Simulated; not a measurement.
Some values are withheld and marked by numbers in brackets.

### Ag wire along [111], 13 atoms a period: bands along the axis

The cell holds 13 atoms: 13 Ag. Its edges and angles: a = 12.669 Å, b = 11.883 Å, c = 6.790 Å, α = 90.0°, β = 90.0°, γ = 90.0°. Vacuum lies along a and b. The structure's axis is c.

```yaml
method: DFT PBE, plane waves, PAW; relaxation of a wire's period; PAW set soft_1 (and 1 further level or step)
program: unnamed code
settings_of_one_run: cutoff 420 eV, 1×1×12 k-mesh, Fermi-Dirac occupations, smearing width 0.05 eV, PAW set soft 1
cost: 2 runs, 4.7 min in all on 4 threads of Intel Xeon Platinum 8259CL at 2.50GHz (Skylake/Cascade Lake), shared host (the runs of this entry)
notes: Values taken over the cell’s volume include its vacuum.
cell_length_pbe: 6.790 Å
ballistic_conductance_by_band_crossings_a_lower_bound_pbe: [1]
```

**Question.** What are the withheld values?

[1] ballistic conductance by band crossings, a lower bound, PBE (Ag wire along [111], 13 atoms a period): 3 G₀. Under PBE the cell's length is 6.79 Å, and the bands cross the Fermi level 3 times between Γ and Z, which gives a perfect wire at least 3 G₀ (opposite crossings within one step of the path cancel in such a count).

[Logs are printed without paths, hosts, clocks, repeated set-up lines and the standing remarks that a program may print on its own settings, such as how far it seeks lower states.]

[Hosts, paths, dates, database ids (printed as entryN), source tags and the programs' standing remarks are cut or masked in the printed files.]
